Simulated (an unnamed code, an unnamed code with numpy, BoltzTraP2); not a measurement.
## Al2SbP (invented, CuAu-ordered zincblende type): hole mobility, acoustic against temperature, fitted and tested on a withheld row

System: Al2SbP (invented, CuAu-ordered zincblende type), 1 P, 1 Sb and 2 Al in the cell, space group P-4m2. Cell as run: a = 4.071, b = 4.071, c = 5.777 Å, angles 90.0, 90.0, 90.0°, 4 atoms. From the study “What limits the mobility in Al2SbP (invented, CuAu-ordered zincblende type)”.

Method: DFT LDA, scalar-relativistic, plane waves, PAW (unnamed code). Settings shared by all rows: cutoff 420 eV. The relaxation-time mobilities include in-scattering, computed again from the inputs after a first pass without it. The continuum model cannot tell whether a carrier traps itself on a few atoms, as holes do in many halides and oxides. Two models stand side by side: the polaron model dresses the carrier and counts polar modes alone, while the relaxation-time model keeps the bare mass and adds acoustic and impurity scattering, so their mobilities need not agree. Hellwarth's formula also reads low where kT is well under the phonon energy, by about 3kT/2ħω. These are closed-form models on parabolic, isotropic bands, good for trends.

Models at n = N_ionised = 1e16 cm^-3; no intervalley or optical deformation scattering.

Results; the value marked ? is withheld:

```
temperature (K)  hole mobility, acoustic (cm²/Vs)
            100                              9700
            150                              5280
            200                              3430
            300                              1870
            400                                 ?
            500                               867
            700                               524
```

Q: Fit the rows given and predict the hole mobility, acoustic at temperature = 400 K.

**Law.** Phonon-limited mobilities often follow a power of the temperature over a limited range, a straight line of ln μ against ln T. Only rows from 200 K up are used. In symbols, ln μ = c0 + c1 ln T, with hole mobility, acoustic in cm²/Vs.

**Fit.** Least squares on 4 rows: the means are 5.94195 for ln T and 7.17512 for ln μ; the sums about the means are Sxx = 0.916402 and Sxy = -1.37498. So c1 = Sxy/Sxx = -1.5004 and c0 = 7.17512 − c1 × 5.94195 = 16.091.

```
temperature (K)    ln T    ln μ  computed     fit  computed − fit
            200  5.2983  8.1403      3430  3433.8            -3.8
            300  5.7038  7.5337      1870  1868.7             1.3
            500  6.2146  6.7650       867   868.4            -1.4
            700  6.5511  6.2615       524   524.1            -0.1
```

The exponent is c1 = -1.5, so μ goes as T^-1.5 over this range. This recovers the T^(−3/2) law that the deformation-potential formula has built in.

**Prediction.** At temperature = 400 K, ln T = 5.9915, the fit gives ln μ = 7.1014, so the law predicts 1213.6 cm²/Vs. The computed value is 1210 cm²/Vs, 3.6 below the prediction (0.3 % of it). The row lies between fitted rows, so this is an interpolation.

Measured cost of this study's runs, whether or not they are used above (LDA, Al2SbP, 4 atoms), all on 2 threads of Intel Xeon Platinum 8375C at 2.90GHz (Ice Lake), shared host:

| program | run | k-mesh | cutoff | dense mesh | runs | wall time |
| --- | --- | --- | --- | --- | --- | --- |
| unnamed code | SCF | 4×4×4 | 420 eV | – | 1 | 1.2 s |
| unnamed code | cell relaxation | 6×6×4 | 420 eV | – | 1 | 8.9 s |
| unnamed code | cell relaxation | 10×10×6 | 420 eV | – | 2 | 12 to 30 s each |
| unnamed code | SCF | 10×10×6 | 420 eV | – | 1 | 5.4 s |
| unnamed code | SCF, dense-mesh levels and bands, from a saved state | 10×10×6 | 420 eV | 14×14×10 | 1 | 18 s |
| unnamed code | SCF and states at listed k-points, from a saved state | 10×10×6 | 420 eV | – | 1 | 19 s |
| BoltzTraP2 | BoltzTraP2 interpolation and integration | – | – | 14×14×10 | 1 | 5.8 s |
| unnamed code | relaxation of atoms and states at listed k-points | 8×8×6 | 420 eV | – | 6 | 14 to 27 s each |
| unnamed code | SCF | 8×8×6 | 420 eV | – | 2 | 5.1 to 37 s each |
| unnamed code | DFPT phonons | 10×10×6 | 420 eV | – | 1 | 3 min |

[Launcher and loader lines and one remark on files are left out of these logs.]

[Logs are printed without paths, hosts, clocks, repeated set-up lines and the standing remarks that a program may print on its own settings, such as how far it seeks lower states.]

[Hosts, paths, dates, database ids (printed as entryN), source tags and the programs' standing remarks are cut or masked in the printed files.]
